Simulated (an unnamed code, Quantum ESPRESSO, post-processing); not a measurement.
# Cl-GaAs-Cl chair, 1 layer in a field-effect set-up, part 5 of 8

How rigid are the bands of Cl-GaAs-Cl chair, 1 layer under field-effect doping?

Quantum ESPRESSO 7.5; plane-wave DFT, PBE, GBRV ultrasoft pseudopotentials; geometry by the unnamed code with PAW datasets.

So far. Step 7 (Ground state: charge -0.0548 e against a gate): The run needed 14 iterations to bring the estimated error under 1e-07 Ry. Step 8 (Density by pp.x): The density integrates to 38.055 electrons, as the 38.05 of the input ask.

### Step 11. Self-consistent run: charge 0.0548 e against a gate

File g2.in:

```
&control
  prefix = 'g2'
  outdir = './out'
  pseudo_dir = './pseudo'
  calculation = 'scf'
  tprnfor = .true.
  tefield = .true.
  dipfield = .true.
  gate = .true.
/
&system
  ibrav = 0
  nat = 4
  ntyp = 3
  ecutwfc = 40
  ecutrho = 200
  occupations = 'smearing'
  smearing = 'fd'
  degauss = 0.004
  edir = 3
  emaxpos = 0.200818
  eopreg = 0.01
  eamp = 0.0
  zgate = 0.212818
  block = .true.
  block_1 = 0.139432
  block_2 = 0.286204
  block_height = 2.0
  tot_charge = 0.0548
  nbnd = 25
/
&electrons
  conv_thr = 1e-07
  mixing_beta = 0.4
  electron_maxstep = 120
  mixing_mode = 'local-TF'
  startingpot = 'file'
/
ATOMIC_SPECIES
  Cl  35.4500  cl_pbe_v1.4.uspp.F.UPF
  As  74.9216  as_pbe_v1.uspp.F.UPF
  Ga  69.7230  ga_pbe_v1.4.uspp.F.UPF
CELL_PARAMETERS angstrom
  4.18528621399093 0.00000000000000 0.00000000000000
  -2.09264310699547 3.62456418342494 0.00000000000000
  0.00000000000000 0.00000000000000 27.25333333330000
ATOMIC_POSITIONS crystal
  Cl  0.666666666667 0.333333333333 0.406215306422
  As  0.666666666667 0.333333333333 0.486689393581
  Ga  0.333333333333 0.666666666667 0.513320543030
  Cl  0.333333333333 0.666666666667 0.592673974167
K_POINTS automatic
  12 12 1 0 0 0
```

The run is started by

```sh
$ cp -r out/g1.save out/g2.save
$ OMP_NUM_THREADS=1 mpirun -n 4 pw.x -nk 4 -in g2.in > g2.out
```

The log of the run:

```text
[banner, memory and clock lines left out]
Program PWSCF v.7.5 starts
[...]
Message from routine setup:
[...]
number of electrons       =        37.95
     number of Kohn-Sham states=           25
     kinetic-energy cutoff     =      40.0000  Ry
     charge density cutoff     =     200.0000  Ry
[...]
number of k points=    19  Fermi-Dirac smearing, width (Ry)=  0.0040
[...]
Dense  grid:   133221 G-vectors     FFT dimensions: (  36,  36, 240)
[...]
The initial density is read from file :
[...]
negative rho (up, down):  2.857E-02 0.000E+00
[...]
Starting wfcs are   24 randomized atomic wfcs +    1 random wfcs
[...]
negative rho (up, down):  2.846E-02 0.000E+00
[...]
estimated scf accuracy    <       0.38049091 Ry
[...]
negative rho (up, down):  3.111E-02 0.000E+00
[...]
estimated scf accuracy    <       0.21384684 Ry
[...]
negative rho (up, down):  3.565E-02 0.000E+00
[...]
estimated scf accuracy    <       0.03731613 Ry
[...]
negative rho (up, down):  3.579E-02 0.000E+00
[...]
estimated scf accuracy    <       0.00914970 Ry
[...]
negative rho (up, down):  3.478E-02 0.000E+00
[...]
estimated scf accuracy    <       0.00313590 Ry
[...]
negative rho (up, down):  3.322E-02 0.000E+00
[...]
estimated scf accuracy    <       0.00094077 Ry
[...]
negative rho (up, down):  3.013E-02 0.000E+00
[...]
estimated scf accuracy    <       0.00070435 Ry
[...]
negative rho (up, down):  2.885E-02 0.000E+00
[...]
estimated scf accuracy    <       0.00059392 Ry
[...]
negative rho (up, down):  2.832E-02 0.000E+00
[...]
estimated scf accuracy    <       0.00038673 Ry
[...]
negative rho (up, down):  2.848E-02 0.000E+00
[...]
estimated scf accuracy    <       0.00021225 Ry
[...]
negative rho (up, down):  2.913E-02 0.000E+00
[...]
estimated scf accuracy    <       0.00010643 Ry
[...]
negative rho (up, down):  2.929E-02 0.000E+00
[...]
estimated scf accuracy    <       0.00002957 Ry
[...]
negative rho (up, down):  2.878E-02 0.000E+00
[...]
estimated scf accuracy    <       0.00001484 Ry
[...]
negative rho (up, down):  2.873E-02 0.000E+00
[...]
estimated scf accuracy    <       0.00000208 Ry
[...]
negative rho (up, down):  2.871E-02 0.000E+00
[...]
Total length         50.9863 bohr
[...]
estimated scf accuracy    <       0.00000101 Ry
[...]
negative rho (up, down):  2.873E-02 0.000E+00
[...]
Computed dipole along edir(3) :
[...]
Dipole                0.3617 Ry au,          0.9193 Debye
        Dipole field          0.0016 Ry au,
        Potential amp.       -0.1661 Ry
        Total length         50.9863 bohr
[...]
the Fermi energy is    -4.5452 ev
!    total energy              =    -518.19679617 Ry
     estimated scf accuracy    <       0.00000006 Ry
     smearing contrib. (-TS)   =      -0.00040644 Ry
     internal energy E=F+TS    =    -518.19638974 Ry
[...]
one-electron contribution =   -2275.09684460 Ry
     hartree contribution      =    1137.11604301 Ry
     xc contribution           =     -98.83725898 Ry
     ewald contribution        =     713.55502431 Ry
     electric field correction =       0.00058925 Ry
     gate field correction     =       5.06605726 Ry
     convergence has been achieved in  16 iterations
     negative rho (up, down):  2.873E-02 0.000E+00
[...]
Total force =     0.007202     Total SCF correction =     0.001968
[...]
```

Read from the output:

```
Fermi energy : -4.545 eV
```

### Step 12. Density by pp.x

File g2.rho.in:

```
&inputpp
  prefix = 'g2'
  outdir = './out'
  filplot = 'g2.rho.dat'
  plot_num = 0
/
```

The run is started by

```sh
$ OMP_NUM_THREADS=1 mpirun -n 4 pp.x -in g2.rho.in > g2.rho.out
```

This step gave:

- electrons by integration: 37.95 e

### Step 13. Electrostatic potential

The vacuum level is read from the electrostatic potential (plot_num = 11), averaged over planes.

File g2.pot.in:

```
&inputpp
  prefix = 'g2'
  outdir = './out'
  filplot = 'g2.pot.dat'
  plot_num = 11
/
```

The run is started by

```sh
$ OMP_NUM_THREADS=1 mpirun -n 4 pp.x -in g2.pot.in > g2.pot.out
```

### Step 14. Band structure: charge 0.0548 e against a gate

File g2.bands.in:

```
&control
  prefix = 'g2.bands'
  outdir = './out'
  pseudo_dir = './pseudo'
  calculation = 'bands'
  tefield = .true.
  dipfield = .true.
  gate = .true.
/
&system
  ibrav = 0
  nat = 4
  ntyp = 3
  ecutwfc = 40
  ecutrho = 200
  occupations = 'smearing'
  smearing = 'fd'
  degauss = 0.004
  edir = 3
  emaxpos = 0.200818
  eopreg = 0.01
  eamp = 0.0
  zgate = 0.212818
  block = .true.
  block_1 = 0.139432
  block_2 = 0.286204
  block_height = 2.0
  tot_charge = 0.0548
  nbnd = 25
/
&electrons
  conv_thr = 1e-07
  mixing_beta = 0.4
  electron_maxstep = 120
  mixing_mode = 'local-TF'
/
ATOMIC_SPECIES
  Cl  35.4500  cl_pbe_v1.4.uspp.F.UPF
  As  74.9216  as_pbe_v1.uspp.F.UPF
  Ga  69.7230  ga_pbe_v1.4.uspp.F.UPF
CELL_PARAMETERS angstrom
  4.18528621399093 0.00000000000000 0.00000000000000
  -2.09264310699547 3.62456418342494 0.00000000000000
  0.00000000000000 0.00000000000000 27.25333333330000
ATOMIC_POSITIONS crystal
  Cl  0.666666666667 0.333333333333 0.406215306422
  As  0.666666666667 0.333333333333 0.486689393581
  Ga  0.333333333333 0.666666666667 0.513320543030
  Cl  0.333333333333 0.666666666667 0.592673974167
K_POINTS crystal_b
4
  0.0000000000 0.0000000000 0.0000000000 14
  0.5000000000 0.0000000000 0.0000000000 14
  0.3333333333 0.3333333333 0.0000000000 14
  0.0000000000 0.0000000000 0.0000000000 1
```

The run is started by

```sh
$ cp -r out/g2.save out/g2.bands.save
$ cp out/g2.xml out/g2.bands.xml
$ OMP_NUM_THREADS=1 mpirun -n 4 pw.x -nk 4 -in g2.bands.in > g2.bands.out
```

The log of the run:

```text
[banner, memory and clock lines left out]
Program PWSCF v.7.5 starts
[citation notice left out]

[...]
Message from routine setup:
[...]
bravais-lattice index     =            0
     lattice parameter (alat)  =       7.9090  a.u.
     unit-cell volume          =    2789.9549 (a.u.)^3
     number of atoms/cell      =            4
     number of atomic types    =            3
     number of electrons       =        37.95
     number of Kohn-Sham states=           25
     kinetic-energy cutoff     =      40.0000  Ry
     charge density cutoff     =     200.0000  Ry
     Exchange-correlation=  SLA  PW   PBX  PBC
                           (   1   4   3   4   0   0   0)

[...]
PseudoPot. # 1 for Cl read from file:
     ./pseudo/cl_pbe_v1.4.uspp.F.UPF
     Pseudo is Ultrasoft + core correction, Zval =  7.0
     Generated by new atomic code, or converted to UPF format
     Using radial grid of  909 points,  6 beta functions with:
                l(1) =   0
                l(2) =   0
                l(3) =   1
                l(4) =   1
                l(5) =   2
                l(6) =   2
     Q(r) pseudized with  8 coefficients,  rinner =    1.300   1.300   1.300
                                                       1.300   1.300

     PseudoPot. # 2 for As read from file:
     ./pseudo/as_pbe_v1.uspp.F.UPF
     Pseudo is Ultrasoft + core correction, Zval =  5.0
     Generated by new atomic code, or converted to UPF format
     Using radial grid of  875 points,  6 beta functions with:
                l(1) =   0
                l(2) =   0
                l(3) =   1
                l(4) =   1
                l(5) =   2
                l(6) =   2
     Q(r) pseudized with  8 coefficients,  rinner =    1.300   1.300   1.300
                                                       1.300   1.300

     PseudoPot. # 3 for Ga read from file:
     ./pseudo/ga_pbe_v1.4.uspp.F.UPF
     Pseudo is Ultrasoft + core correction, Zval = 19.0
     Generated by new atomic code, or converted to UPF format
     Using radial grid of  871 points,  6 beta functions with:
                l(1) =   0
                l(2) =   0
                l(3) =   1
                l(4) =   1
                l(5) =   2
                l(6) =   2
     Q(r) pseudized with  8 coefficients,  rinner =    1.250   1.250   1.250
                                                       1.250   1.250

     atomic species   valence    mass     pseudopotential
     Cl                7.00    35.45000     Cl( 1.00)
     As                5.00    74.92160     As( 1.00)
     Ga               19.00    69.72300     Ga( 1.00)

      6 Sym. Ops. (no inversion) found

                                    s                        frac. trans.

      isym =  1     identity

 cryst.   s( 1) = (     1          0          0      )
                  (     0          1          0      )
                  (     0          0          1      )

 cart.    s( 1) = (  1.0000000  0.0000000  0.0000000 )
                  (  0.0000000  1.0000000  0.0000000 )
                  (  0.0000000  0.0000000  1.0000000 )

      isym =  2     120 deg rotation - cryst. axis [0,0,1]

 cryst.   s( 2) = (     0          1          0      )
                  (    -1         -1          0      )
                  (     0          0          1      )

 cart.    s( 2) = ( -0.5000000 -0.8660254  0.0000000 )
                  (  0.8660254 -0.5000000  0.0000000 )
                  (  0.0000000  0.0000000  1.0000000 )

      isym =  3     120 deg rotation - cryst. axis [0,0,-1]

 cryst.   s( 3) = (    -1         -1          0      )
                  (     1          0          0      )
                  (     0          0          1      )

 cart.    s( 3) = ( -0.5000000  0.8660254  0.0000000 )
                  ( -0.8660254 -0.5000000  0.0000000 )
                  (  0.0000000  0.0000000  1.0000000 )

      isym =  4     inv. 180 deg rotation - cart. axis [1,0,0]

 cryst.   s( 4) = (    -1          0          0      )
                  (     1          1          0      )
                  (     0          0          1      )

 cart.    s( 4) = ( -1.0000000 -0.0000000  0.0000000 )
                  (  0.0000000  1.0000000  0.0000000 )
                  (  0.0000000  0.0000000  1.0000000 )

      isym =  5     inv. 180 deg rotation - cryst. axis [0,1,0]

 cryst.   s( 5) = (     1          1          0      )
                  (     0         -1          0      )
                  (     0          0          1      )

 cart.    s( 5) = (  0.5000000  0.8660254  0.0000000 )
                  (  0.8660254 -0.5000000  0.0000000 )
                  (  0.0000000  0.0000000  1.0000000 )

      isym =  6     inv. 180 deg rotation - cryst. axis [1,1,0]

 cryst.   s( 6) = (     0         -1          0      )
                  (    -1          0          0      )
                  (     0          0          1      )

 cart.    s( 6) = (  0.5000000 -0.8660254  0.0000000 )
                  ( -0.8660254 -0.5000000  0.0000000 )
                  (  0.0000000  0.0000000  1.0000000 )

[...]
number of k points=    43  Fermi-Dirac smearing, width (Ry)=  0.0040
[...]
Dense  grid:   133221 G-vectors     FFT dimensions: (  36,  36, 240)

     Smooth grid:    95271 G-vectors     FFT dimensions: (  32,  32, 216)

     Adding charged plate to compensate the charge of the system - add_gatefield
     see PRB 89, 245406 (2014), works only for 2D systems perpendicular to z
                                i.e. 3rd lattice vector is (0,0,c)

        prefactor of the potential in [Ha a.u.]:     0.006356
               position of the gate within cell:     0.21282
         ion-gate + gate-gate contribution to the total energy:     5.066057
                         gate-gate contribution:     0.002990

        Adding potential to prevent charge spilling into region of the gate
        Potential is linearly increased and decreased within the first/last eopreg of block_size
        block_size =  0.14677 in units of unit cell length
        block_height =  2.00000 in Ry

     The potential is recalculated from file :
     ./out/g2.bands.save/charge-density

     negative rho (up, down):  2.873E-02 0.000E+00

     Adding external electric field

     Computed dipole along edir(3) :
        Elec. dipole         -1.7681 Ry au,         -4.4942 Debye
        Ion. dipole          -1.7665 Ry au,         -4.4900 Debye
        Dipole                0.3617 Ry au,          0.9193 Debye
        Dipole field          0.0016 Ry au,

        Potential amp.       -0.1661 Ry
        Total length         50.9863 bohr

     Starting wfcs are   24 randomized atomic wfcs +    1 random wfcs

     Band Structure Calculation
     Davidson diagonalization with overlap

     Computing kpt #:     1  of    11 on this pool

     Computing kpt #:     2  of    11 on this pool

     Computing kpt #:     3  of    11 on this pool

     Computing kpt #:     4  of    11 on this pool

     Computing kpt #:     5  of    11 on this pool

     Computing kpt #:     6  of    11 on this pool

     Computing kpt #:     7  of    11 on this pool

     Computing kpt #:     8  of    11 on this pool

     Computing kpt #:     9  of    11 on this pool

     Computing kpt #:    10  of    11 on this pool

     Computing kpt #:    11  of    11 on this pool

     ethr =  2.64E-10,  avg # of iterations = 60.4

     End of band structure calculation

          k = 0.0000 0.0000 0.0000 ( 11809 PWs)   bands (ev):

   -98.4937 -98.4937 -98.4661 -19.7596 -19.4680 -18.8976 -18.8976 -18.8334
   -18.8334 -18.1723 -15.4033  -9.7817  -7.5886  -6.9030  -6.9030  -5.9614
    -5.9614  -4.5098  -4.5098  -3.8002  -2.2724   0.0654   0.0654   1.7033
     1.7786

          k = 0.0357 0.0206 0.0000 ( 11783 PWs)   bands (ev):

   -98.4937 -98.4937 -98.4660 -19.7583 -19.4676 -18.8977 -18.8973 -18.8335
   -18.8335 -18.1704 -15.3959  -9.7828  -7.5957  -6.9338  -6.9094  -5.9763
    -5.9653  -4.6699  -4.5226  -3.6135  -2.2629   0.0430   0.1051   1.7322
     1.7928

[...]
```

Numbers from this step:

* valence top, on the run's zero: -4.510 eV
* conduction bottom, on the run's zero: -3.800 eV
* gap by band count: 0.7095 eV

Band numbers count within the set of bands kept for display. Electronic bands along the path, in eV, zero at the Fermi level; # counts the bands kept:

| point | #5 | #6 | #7 | #8 | #9 | #10 | #11 | #12 |
| --- | --- | --- | --- | --- | --- | --- | --- | --- |
| Γ | -1.42 | -1.42 | 0.04 | 0.04 | 0.74 | 2.27 | 4.61 | 4.61 |
| halfway | -1.87 | -1.56 | -1.40 | -0.35 | 2.33 | 2.65 | 5.13 | 6.14 |
| M | -2.15 | -1.86 | -1.69 | -0.60 | 2.06 | 3.01 | 5.00 | 7.35 |
| halfway | -2.16 | -1.81 | -1.78 | -0.98 | 2.96 | 3.46 | 5.14 | 6.58 |
| K | -2.20 | -1.81 | -1.79 | -1.23 | 3.08 | 4.61 | 6.01 | 6.06 |
| halfway | -1.86 | -1.77 | -1.40 | -0.63 | 2.70 | 3.22 | 4.61 | 5.91 |
| Γ | -1.42 | -1.42 | 0.04 | 0.04 | 0.74 | 2.27 | 4.61 | 4.61 |

An edge by band count lies at the Fermi level or within reach of the smearing, so that band is partly filled.

Along this path the valence top lies at Γ and the conduction bottom at Γ.

### Step 15. Induced charge

Planar mean against z:

| z (Å) | planar mean (e/Å³) |
| --- | --- |
| 6 | -4.5e-8 |
| 7 | -1.1e-6 |
| 8 | -1.7e-5 |
| 9 | -2.1e-4 |
| 10 | -0.00187 |
| 11 | -6.9e-4 |
| 12 | 4.7e-4 |
| 13 | -0.00133 |
| 14 | 2.7e-4 |
| 15 | 5.1e-5 |
| 16 | -1.5e-4 |
| 17 | 5.3e-5 |
| 18 | 6.2e-6 |
| 19 | 4.2e-7 |
| 20 | 2.6e-8 |

The running integral, electrons below z by z:

| z (Å) | running integral, electrons below z (e/Å²) |
| --- | --- |
| 6 | -1.6e-8 |
| 7 | -4.2e-7 |
| 8 | -7.8e-6 |
| 9 | -9.5e-5 |
| 10 | -0.00101 |
| 11 | -0.00296 |
| 12 | -0.00294 |
| 13 | -0.00310 |
| 14 | -0.00384 |
| 15 | -0.00358 |
| 16 | -0.00358 |
| 17 | -0.00364 |
| 18 | -0.00361 |
| 19 | -0.00361 |
| 20 | -0.00361 |
| 21 | -0.00361 |
| 22 | -0.00361 |
| 23 | -0.00361 |
| 24 | -0.00361 |
| 25 | -0.00361 |
| 26 | -0.00361 |
| 27 | -0.00361 |

### Step 16. SCF with pw.x: charge -0.1369 e against a gate

g3.in, as its differences from the input of step 11:

```diff
@@ -1,3 +1,3 @@
 &control
-  prefix = 'g2'
+  prefix = 'g3'
   outdir = './out'
@@ -28,3 +28,3 @@
   block_height = 2.0
-  tot_charge = 0.0548
+  tot_charge = -0.1369
   nbnd = 25
```

The run is started by

```sh
$ cp -r out/g2.save out/g3.save
$ OMP_NUM_THREADS=1 mpirun -n 4 pw.x -nk 4 -in g3.in > g3.out
```

The log of the run:

```text
[banner, memory and clock lines left out]
Program PWSCF v.7.5 starts
[...]
Message from routine setup:
[...]
number of electrons       =        38.14
     number of Kohn-Sham states=           25
     kinetic-energy cutoff     =      40.0000  Ry
     charge density cutoff     =     200.0000  Ry
[...]
number of k points=    19  Fermi-Dirac smearing, width (Ry)=  0.0040
[...]
Dense  grid:   133221 G-vectors     FFT dimensions: (  36,  36, 240)
[...]
The initial density is read from file :
[...]
negative rho (up, down):  2.887E-02 0.000E+00
[...]
Starting wfcs are   24 randomized atomic wfcs +    1 random wfcs
[...]
negative rho (up, down):  6.160E-02 0.000E+00
[...]
estimated scf accuracy    <       5.21812893 Ry
[...]
negative rho (up, down):  5.950E-02 0.000E+00
[...]
estimated scf accuracy    <       0.32505431 Ry
[...]
negative rho (up, down):  5.530E-02 0.000E+00
[...]
estimated scf accuracy    <       0.17540530 Ry
[...]
negative rho (up, down):  4.850E-02 0.000E+00
[...]
estimated scf accuracy    <       0.02852023 Ry
[...]
negative rho (up, down):  4.387E-02 0.000E+00
[...]
estimated scf accuracy    <       0.01707074 Ry
[...]
negative rho (up, down):  4.021E-02 0.000E+00
[...]
estimated scf accuracy    <       0.00693796 Ry
[...]
negative rho (up, down):  3.833E-02 0.000E+00
[...]
estimated scf accuracy    <       0.00383737 Ry
[...]
negative rho (up, down):  3.400E-02 0.000E+00
[...]
estimated scf accuracy    <       0.00083635 Ry
[...]
negative rho (up, down):  3.233E-02 0.000E+00
[...]
estimated scf accuracy    <       0.00023477 Ry
[...]
negative rho (up, down):  3.152E-02 0.000E+00
[...]
estimated scf accuracy    <       0.00006154 Ry
[...]
negative rho (up, down):  2.996E-02 0.000E+00
[...]
estimated scf accuracy    <       0.00003050 Ry
[...]
negative rho (up, down):  2.939E-02 0.000E+00
[...]
estimated scf accuracy    <       0.00001171 Ry
[...]
negative rho (up, down):  2.888E-02 0.000E+00
[...]
estimated scf accuracy    <       0.00000593 Ry
[...]
negative rho (up, down):  2.881E-02 0.000E+00
[...]
estimated scf accuracy    <       0.00000134 Ry
[...]
negative rho (up, down):  2.876E-02 0.000E+00
[...]
estimated scf accuracy    <       0.00000087 Ry
[...]
negative rho (up, down):  2.868E-02 0.000E+00
[...]
Total length         50.9863 bohr
[...]
estimated scf accuracy    <       0.00000036 Ry
[...]
negative rho (up, down):  2.862E-02 0.000E+00
[...]
Computed dipole along edir(3) :
[...]
Dipole               -1.3918 Ry au,         -3.5377 Debye
        Dipole field         -0.0063 Ry au,
        Potential amp.        0.6393 Ry
        Total length         50.9863 bohr
[...]
the Fermi energy is    -1.6206 ev
!    total energy              =    -532.72311835 Ry
     estimated scf accuracy    <       0.00000010 Ry
     smearing contrib. (-TS)   =      -0.00043945 Ry
     internal energy E=F+TS    =    -532.72267890 Ry
[...]
one-electron contribution =   -2277.77412430 Ry
     hartree contribution      =    1143.04945588 Ry
     xc contribution           =     -98.95811642 Ry
     ewald contribution        =     713.55502431 Ry
     electric field correction =       0.00872562 Ry
     gate field correction     =     -12.60364399 Ry
     convergence has been achieved in  17 iterations
     negative rho (up, down):  2.862E-02 0.000E+00
[...]
Total force =     0.045192     Total SCF correction =     0.000638
[...]
```

This step gave:

* Fermi energy: -1.621 eV

(Part 5 of 8 ends here.)

[Logs are printed without paths, hosts, clocks, repeated set-up lines and the standing remarks that a program may print on its own settings, such as how far it seeks lower states.]

[Hosts, paths, dates, database ids (printed as entryN), source tags and the programs' standing remarks are cut or masked in the printed files.]

[Maps of the electrostatic potential energy from the unnamed code leave out the sawtooth potential of an applied field or a dipole correction, so their vacuum need not be flat; planar profiles and work functions include it.]
